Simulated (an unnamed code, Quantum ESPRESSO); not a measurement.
# Mode couplings of ZrTi in the Bh ordering in a second program, part 2 of 4

Each step names its level of theory.

So far. Step 2 (Tight relaxation): The largest force is now zero by symmetry and the largest stress component 2.4e-4 GPa. Step 3 (Ground state with pw.x): With these potentials, mesh and smearing the cell is at 0.0060 GPa. The relaxed cell has a = 3.060, c = 4.854 Å (conventional setting).

The structure was built from a prototype and need not be the compound's stable phase.

### 4. Second program, linear response: Gaussian smearing of 0.2 eV

Level of this step: DFT PBEsol, scalar-relativistic, plane waves, GBRV ultrasoft pseudopotentials (Quantum ESPRESSO).

ph.x gives each mode's frequency and linewidth; λ of a mode follows from Gaussian double-delta sums over the k mesh, here at four widths.

Input file ph.in:

```
phonons and couplings
&INPUTPH
  prefix          = 'x'
  outdir          = './tmp'
  tr2_ph          = 1.0d-15
  fildyn          = 'x.dyn'
  fildvscf        = 'dvscf'
  ldisp           = .true.
  nq1             = 2
  nq2             = 2
  nq3             = 2
  electron_phonon = 'simple'
  el_ph_ngauss    = 0
  el_ph_sigma     = 0.00734986
  el_ph_nsigma    = 4
  alpha_mix(1)    = 0.5
  amass(1)        = 47.867
  amass(2)        = 91.224
/
```

On the command line:

```console
$ OMP_NUM_THREADS=1 mpirun -n 4 ph.x -nk 4 -in ph.in > ph.x.log
```

Output:

```text
[banner, memory and clock lines left out]
Program PHONON v.7.5

     ./tmp/x.save/

     IMPORTANT: XC functional enforced from input :
     Exchange-correlation= PBESOL
                           (   1   4  10   8   0   0   0)
     Any further DFT definition will be discarded
     Please, verify this is what you really want

     G-vector sticks info

     Check: negative core charge=   -0.000010

     negative rho (up, down):  6.266E-02 0.000E+00
     Reading collected, re-writing distributed wavefunctions in ./tmp/

     Dynamical matrices for ( 2, 2, 2)  uniform grid of q-points
     (   4 q-points):
       N         xq(1)         xq(2)         xq(3)
       1   0.000000000   0.000000000   0.000000000
       2   0.000000000   0.000000000  -0.315203110
       3  -0.000000543  -0.577350269   0.000000000
       4  -0.000000543  -0.577350269  -0.315203110

     Number and degeneracy of irreps per q-point
       N         xq(1)         xq(2)         xq(3)   N irreps
Eigenvectors exchange needed    1    3
Eigenvectors exchange needed    3    4
       1   0.000000000   0.000000000   0.000000000       4
        2   2   1   1
       2   0.000000000   0.000000000  -0.315203110       4
        1   1   2   2
       3  -0.000000543  -0.577350269   0.000000000       6
     No degeneracy
       4  -0.000000543  -0.577350269  -0.315203110       6
     No degeneracy

     Saving dvscf to file. Distribute only q points, not irreducible representations.

     Calculation of q =    0.0000000   0.0000000   0.0000000

     phonons and couplings

     bravais-lattice index     =            0
     lattice parameter (alat)  =       5.7826  a.u.
     unit-cell volume          =     265.6373 (a.u.)^3
     number of atoms/cell      =            2
     number of atomic types    =            2
     kinetic-energy cut-off    =      45.0000  Ry
     charge density cut-off    =     360.0000  Ry
     convergence threshold     =      1.0E-15
     beta                      =       0.5000
     number of iterations used =            4
     Exchange-correlation= PBESOL
                           (   1   4  10   8   0   0   0)

     celldm(1)=    5.78264  celldm(2)=    0.00000  celldm(3)=    0.00000
     celldm(4)=    0.00000  celldm(5)=    0.00000  celldm(6)=    0.00000

     crystal axes: (cart. coord. in units of alat)
               a(1) = (  1.0000 -0.0000  0.0000 )
               a(2) = ( -0.5000  0.8660  0.0000 )
               a(3) = (  0.0000  0.0000  1.5863 )

     reciprocal axes: (cart. coord. in units 2 pi/alat)
               b(1) = (  1.0000  0.5773 -0.0000 )
               b(2) = (  0.0000  1.1547 -0.0000 )
               b(3) = ( -0.0000 -0.0000  0.6304 )

     Atoms inside the unit cell:

     Cartesian axes

     site n.  atom      mass           positions (alat units)
        1  Ti     47.8670   tau(    1) = (    0.00000    0.57735    0.39657  )
        2  Zr     91.2240   tau(    2) = (    0.50000    0.28867    1.18971  )

     Computing dynamical matrix for
                    q = (   0.0000000   0.0000000   0.0000000 )

      7 Sym.Ops. (with q -> -q+G )

     G cutoff =  304.9267  (  30637 G-vectors)     FFT grid: ( 36, 36, 60)
     G cutoff =  152.4633  (  10827 G-vectors)  smooth grid: ( 25, 25, 40)

     number of k points=    36  Gaussian smearing, width (Ry)=  0.0147

     PseudoPot. # 1 for Ti read from file:
     ./pseudo/Ti.upf
     Pseudo is Ultrasoft + core correction, Zval = 12.0
     Using radial grid of  851 points,  6 beta functions with:
                l(1) =   0
                l(2) =   0
                l(3) =   1
                l(4) =   1
                l(5) =   2
                l(6) =   2
     Q(r) pseudized with  6 coefficients,  rinner =    1.000   1.000   1.000
                                                       1.000   1.000

     PseudoPot. # 2 for Zr read from file:
     ./pseudo/Zr.upf
     Pseudo is Ultrasoft + core correction, Zval = 12.0
     Using radial grid of  887 points,  6 beta functions with:
                l(1) =   0
                l(2) =   0
                l(3) =   1
                l(4) =   1
                l(5) =   2
                l(6) =   2
     Q(r) pseudized with  6 coefficients,  rinner =    1.200   1.200   1.200
                                                       1.200   1.200

     Mode symmetry, C_3h (-6)   point group:

     Atomic displacements:
     There are    4 irreducible representations

     Representation     1      2 modes -  To be done

     Representation     2      2 modes -  To be done

     Representation     3      1 modes -  To be done

     Representation     4      1 modes -  To be done

     Alpha used in Ewald sum =   2.8000

     negative rho (up, down):  6.266E-02 0.000E+00

     Representation #   1 modes #   1   2

     Self-consistent Calculation

     Pert. #  1: Fermi energy shift (Ry) =     1.0842E-19    -1.8808E-37
     Pert. #  2: Fermi energy shift (Ry) =    -5.4210E-20     2.5077E-37

      thresh= 1.000E-02 alpha_mix =  0.500 |ddv_scf|^2 =  1.079E-06

     Pert. #  1: Fermi energy shift (Ry) =     1.4456E-19    -1.4694E-39
     Pert. #  2: Fermi energy shift (Ry) =     0.0000E+00    -4.8979E-40

      thresh= 1.039E-04 alpha_mix =  0.500 |ddv_scf|^2 =  3.104E-08

     Pert. #  1: Fermi energy shift (Ry) =     1.4456E-19    -1.2245E-40
     Pert. #  2: Fermi energy shift (Ry) =    -1.4456E-19     0.0000E+00

      thresh= 1.762E-05 alpha_mix =  0.500 |ddv_scf|^2 =  1.449E-09

     Pert. #  1: Fermi energy shift (Ry) =     1.0842E-19     4.5918E-41
     Pert. #  2: Fermi energy shift (Ry) =    -5.4210E-20     1.5306E-41

      thresh= 3.806E-06 alpha_mix =  0.500 |ddv_scf|^2 =  5.871E-12

     Pert. #  1: Fermi energy shift (Ry) =     1.0842E-19    -3.8265E-42
     Pert. #  2: Fermi energy shift (Ry) =    -5.4210E-20    -3.8265E-42

      thresh= 2.423E-07 alpha_mix =  0.500 |ddv_scf|^2 =  5.867E-13

     Pert. #  1: Fermi energy shift (Ry) =     3.6140E-20     1.5306E-41
     Pert. #  2: Fermi energy shift (Ry) =     0.0000E+00    -3.8265E-42

      thresh= 7.659E-08 alpha_mix =  0.500 |ddv_scf|^2 =  3.655E-15

     Pert. #  1: Fermi energy shift (Ry) =     7.2280E-20     1.5306E-41
     Pert. #  2: Fermi energy shift (Ry) =     1.8070E-20    -3.8265E-42

      thresh= 6.045E-09 alpha_mix =  0.500 |ddv_scf|^2 =  6.402E-16

     End of self-consistent calculation

     Convergence has been achieved

     Representation #   2 modes #   3   4

     Self-consistent Calculation

     Pert. #  1: Fermi energy shift (Ry) =     1.1565E-18    -9.4040E-38
     Pert. #  2: Fermi energy shift (Ry) =     2.8912E-19    -9.7958E-39

      thresh= 1.000E-02 alpha_mix =  0.500 |ddv_scf|^2 =  2.753E-06

[...]
1.200   1.200

     atomic species   valence    mass     pseudopotential
     Ti               12.00    47.86700     Ti( 1.00)
     Zr               12.00    91.22400     Zr( 1.00)

      6 Sym. Ops. (no inversion) found

   Cartesian axes

     site n.     atom                  positions (alat units)
         1        Ti     tau(   1) = (   0.0000005   0.5773503   0.3965697  )
         2        Zr     tau(   2) = (   0.5000003   0.2886747   1.1897091  )

     number of k points=   204  Gaussian smearing, width (Ry)=  0.0147

     Number of k-points >= 100: set verbosity='high' to print them.

     Dense  grid:    30637 G-vectors     FFT dimensions: (  36,  36,  60)

     Smooth grid:    10827 G-vectors     FFT dimensions: (  25,  25,  40)

     Check: negative core charge=   -0.000010

     The potential is recalculated from file :
     ./tmp/_ph0/x.q_4/x.save/charge-density

     negative rho (up, down):  6.266E-02 0.000E+00
     Starting wfcs are   23 atomic wfcs

     Band Structure Calculation
     Davidson diagonalization with overlap

     ethr =  4.17E-11,  avg # of iterations = 13.2

     End of band structure calculation

     Number of k-points >= 100: set verbosity='high' to print the bands.

     the Fermi energy is    14.1981 ev

     Writing config to output data dir ./tmp/_ph0/x.q_4/x.save/ :
     XML data file

     phonons and couplings

     bravais-lattice index     =            0
     lattice parameter (alat)  =       5.7826  a.u.
     unit-cell volume          =     265.6373 (a.u.)^3
     number of atoms/cell      =            2
     number of atomic types    =            2
     kinetic-energy cut-off    =      45.0000  Ry
     charge density cut-off    =     360.0000  Ry
     convergence threshold     =      1.0E-15
     beta                      =       0.5000
     number of iterations used =            4
     Exchange-correlation= PBESOL
                           (   1   4  10   8   0   0   0)

     celldm(1)=    5.78264  celldm(2)=    0.00000  celldm(3)=    0.00000
     celldm(4)=    0.00000  celldm(5)=    0.00000  celldm(6)=    0.00000

     crystal axes: (cart. coord. in units of alat)
               a(1) = (  1.0000 -0.0000  0.0000 )
               a(2) = ( -0.5000  0.8660  0.0000 )
               a(3) = (  0.0000  0.0000  1.5863 )

     reciprocal axes: (cart. coord. in units 2 pi/alat)
               b(1) = (  1.0000  0.5773 -0.0000 )
               b(2) = (  0.0000  1.1547 -0.0000 )
               b(3) = ( -0.0000 -0.0000  0.6304 )

     Atoms inside the unit cell:

     Cartesian axes

     site n.  atom      mass           positions (alat units)
        1  Ti     47.8670   tau(    1) = (    0.00000    0.57735    0.39657  )
        2  Zr     91.2240   tau(    2) = (    0.50000    0.28867    1.18971  )

     Computing dynamical matrix for
                    q = (  -0.0000005  -0.5773503  -0.3152031 )

      3 Sym.Ops. (with q -> -q+G )

     G cutoff =  304.9267  (  30637 G-vectors)     FFT grid: ( 36, 36, 60)
     G cutoff =  152.4633  (  10827 G-vectors)  smooth grid: ( 25, 25, 40)

     number of k points=   204  Gaussian smearing, width (Ry)=  0.0147

     PseudoPot. # 1 for Ti read from file:
     ./pseudo/Ti.upf
     Pseudo is Ultrasoft + core correction, Zval = 12.0
     Using radial grid of  851 points,  6 beta functions with:
[...]
l(5) =   2
                l(6) =   2
     Q(r) pseudized with  6 coefficients,  rinner =    1.000   1.000   1.000
                                                       1.000   1.000

     PseudoPot. # 2 for Zr read from file:
     ./pseudo/Zr.upf
     Pseudo is Ultrasoft + core correction, Zval = 12.0
     Using radial grid of  887 points,  6 beta functions with:
                l(1) =   0
                l(2) =   0
                l(3) =   1
                l(4) =   1
                l(5) =   2
                l(6) =   2
     Q(r) pseudized with  6 coefficients,  rinner =    1.200   1.200   1.200
                                                       1.200   1.200

     Atomic displacements:
     There are    6 irreducible representations

     Representation     1      1 modes -  To be done

     Representation     2      1 modes -  To be done

     Representation     3      1 modes -  To be done

     Representation     4      1 modes -  To be done

     Representation     5      1 modes -  To be done

     Representation     6      1 modes -  To be done

     Alpha used in Ewald sum =   2.8000

     negative rho (up, down):  6.266E-02 0.000E+00

     Representation #   1 mode #   1

     Self-consistent Calculation

[...]
End of self-consistent calculation

     Convergence has been achieved

     Representation #   2 mode #   2

     Self-consistent Calculation

[...]
End of self-consistent calculation

     Convergence has been achieved

     Representation #   3 mode #   3

     Self-consistent Calculation

[...]
End of self-consistent calculation

     Convergence has been achieved

     Representation #   4 mode #   4

     Self-consistent Calculation

[...]
End of self-consistent calculation

     Convergence has been achieved

     Representation #   5 mode #   5

     Self-consistent Calculation

[...]
End of self-consistent calculation

     Convergence has been achieved

     Representation #   6 mode #   6

     Self-consistent Calculation

[...]
thresh= 9.817E-04 alpha_mix =  0.500 |ddv_scf|^2 =  4.715E-06

      thresh= 2.171E-04 alpha_mix =  0.500 |ddv_scf|^2 =  1.198E-07

      thresh= 3.461E-05 alpha_mix =  0.500 |ddv_scf|^2 =  2.362E-09

      thresh= 4.860E-06 alpha_mix =  0.500 |ddv_scf|^2 =  5.208E-11

      thresh= 7.217E-07 alpha_mix =  0.500 |ddv_scf|^2 =  9.411E-13

      thresh= 9.701E-08 alpha_mix =  0.500 |ddv_scf|^2 =  5.174E-14

      thresh= 2.275E-08 alpha_mix =  0.500 |ddv_scf|^2 =  4.647E-15

      thresh= 6.817E-09 alpha_mix =  0.500 |ddv_scf|^2 =  4.980E-16

     End of self-consistent calculation

     Convergence has been achieved

     Number of q in the star =    3
     List of q in the star:
          1  -0.000000543  -0.577350269  -0.315203110
          2  -0.499999728   0.288675605  -0.315203110
          3   0.500000272   0.288674664  -0.315203110

     Diagonalizing the dynamical matrix

     q = (   -0.000000543  -0.577350269  -0.315203110 )

 **************************************************************************
     freq (    1) =       3.091199 [THz] =     103.111312 [cm-1]
     freq (    2) =       3.454328 [THz] =     115.223988 [cm-1]
     freq (    3) =       4.612378 [THz] =     153.852377 [cm-1]
     freq (    4) =       5.080282 [THz] =     169.459969 [cm-1]
     freq (    5) =       6.392071 [THz] =     213.216524 [cm-1]
     freq (    6) =       7.155595 [THz] =     238.684958 [cm-1]
 **************************************************************************

     Gaussian Broadening:   0.007 Ry, ngauss=   0
     DOS = 15.040233 states/spin/Ry/Unit Cell at Ef= 14.245800 eV
     double delta at Ef =364.712118
[...]
Gaussian Broadening:   0.015 Ry, ngauss=   0
     DOS = 12.423948 states/spin/Ry/Unit Cell at Ef= 14.198100 eV
     double delta at Ef =232.955174
[...]
Gaussian Broadening:   0.022 Ry, ngauss=   0
     DOS = 14.025188 states/spin/Ry/Unit Cell at Ef= 14.158846 eV
     double delta at Ef =343.738150
[...]
lambda(    5)=  0.0660   gamma=   36.12 GHz
     lambda(    6)=  0.0728   gamma=   49.94 GHz

     Gaussian Broadening:   0.029 Ry, ngauss=   0
     DOS = 15.992122 states/spin/Ry/Unit Cell at Ef= 14.135329 eV
     double delta at Ef =481.859579
     lambda(    1)=  0.1767   gamma=   25.78 GHz
     lambda(    2)=  0.1908   gamma=   34.77 GHz
     lambda(    3)=  0.0582   gamma=   18.90 GHz
     lambda(    4)=  0.1115   gamma=   43.93 GHz
     lambda(    5)=  0.0892   gamma=   55.65 GHz
     lambda(    6)=  0.0760   gamma=   59.47 GHz
```

This step gave:

* highest frequency, solved or plainly interpolated: 238.7 cm⁻¹
* omega log against width: 13.26, 11.61, 12.01, 12.65 meV, at widths 0.1 to 0.4 eV

As ph.x prints them, no sum rule imposed; at the zone centre the sum is no linewidth. Double-delta sums:

| q1 | q2 | q3 | star | mode | omega (meV) | lambda_q, sigma 0.1 eV | lambda_q, sigma 0.2 eV | lambda_q, sigma 0.3 eV | lambda_q, sigma 0.4 eV | half width at sigma 0.2 (meV) |
| --- | --- | --- | --- | --- | --- | --- | --- | --- | --- | --- |
| 0 | 0 | 0 | 1 | 1 | -1.343 | 0 | 0 | 0 | 0 | 8.27e-5 |
| 0 | 0 | 0 | 1 | 2 | -1.189 | 0 | 0 | 0 | 0 | 8.27e-5 |
| 0 | 0 | 0 | 1 | 3 | -1.189 | 0 | 0 | 0 | 0 | 8.27e-5 |
| 0 | 0 | 0 | 1 | 4 | 10.58 | 1.135 | 0.5473 | 0.4032 | 0.3637 | 0.1756 |
| 0 | 0 | 0 | 1 | 5 | 10.58 | 1.135 | 0.5473 | 0.4032 | 0.3637 | 0.1756 |
| 0 | 0 | 0 | 1 | 6 | 24.61 | 0.3391 | 0.1899 | 0.1996 | 0.1898 | 0.33 |
| 0 | 0 | 0.5 | 1 | 1 | 5.831 | 0.0695 | 0.5649 | 0.4941 | 0.3893 | 0.05509 |
| 0 | 0 | 0.5 | 1 | 2 | 5.831 | 0.0695 | 0.5649 | 0.4941 | 0.3893 | 0.05509 |
| 0 | 0 | 0.5 | 1 | 3 | 10.01 | 1.096 | 0.3644 | 0.2038 | 0.173 | 0.1047 |
| 0 | 0 | 0.5 | 1 | 4 | 10.01 | 1.096 | 0.3644 | 0.2038 | 0.173 | 0.1047 |
| 0 | 0 | 0.5 | 1 | 5 | 17.07 | 0.0508 | 0.0502 | 0.0874 | 0.0983 | 0.04194 |
| 0 | 0 | 0.5 | 1 | 6 | 24.25 | 0.0194 | 0.0401 | 0.0812 | 0.0891 | 0.06766 |
| 0 | 0.5 | 0 | 3 | 1 | 8.316 | 0.5341 | 0.4695 | 0.4385 | 0.4391 | 0.09314 |
| 0 | 0.5 | 0 | 3 | 2 | 9.74 | 0.2248 | 0.2012 | 0.2398 | 0.3041 | 0.05476 |
| 0 | 0.5 | 0 | 3 | 3 | 23.04 | 0.0135 | 0.0223 | 0.0364 | 0.0491 | 0.034 |
| 0 | 0.5 | 0 | 3 | 4 | 24.19 | 0.0916 | 0.0772 | 0.0968 | 0.1233 | 0.1296 |
| 0 | 0.5 | 0 | 3 | 5 | 25.1 | 0.1958 | 0.0974 | 0.0796 | 0.0852 | 0.1759 |
| 0 | 0.5 | 0 | 3 | 6 | 25.33 | 0.0989 | 0.0573 | 0.0706 | 0.0859 | 0.1055 |
| 0 | 0.5 | 0.5 | 3 | 1 | 12.78 | 0.0495 | 0.0764 | 0.1277 | 0.1767 | 0.03581 |
| 0 | 0.5 | 0.5 | 3 | 2 | 14.29 | 0.947 | 0.3858 | 0.2335 | 0.1908 | 0.2259 |
| 0 | 0.5 | 0.5 | 3 | 3 | 19.08 | 0.0082 | 0.0184 | 0.0377 | 0.0582 | 0.01923 |
| 0 | 0.5 | 0.5 | 3 | 4 | 21.01 | 0.1939 | 0.1135 | 0.1032 | 0.1115 | 0.1437 |
| 0 | 0.5 | 0.5 | 3 | 5 | 26.44 | 0.0532 | 0.054 | 0.066 | 0.0892 | 0.1082 |
| 0 | 0.5 | 0.5 | 3 | 6 | 29.59 | 0.1306 | 0.0761 | 0.0728 | 0.076 | 0.1912 |

Mean over the q mesh without its centre; few wavevectors enter, so none of the widths can be taken as converged. Coupling constant λ, lambda against Gaussian width:

| Gaussian width (eV) | coupling constant λ, lambda |
| --- | --- |
| 0.100 | 1.43 |
| 0.200 | 0.985 |
| 0.300 | 0.910 |
| 0.400 | 0.954 |

λ runs from 1.43 at 0.1 eV to 0.954 at 0.4 eV.

(Part 2 of 4 ends here.)

[Logs are printed without paths, hosts, clocks, repeated set-up lines and the standing remarks that a program may print on its own settings, such as how far it seeks lower states.]

[Hosts, paths, dates, database ids (printed as entryN), source tags and the programs' standing remarks are cut or masked in the printed files.]
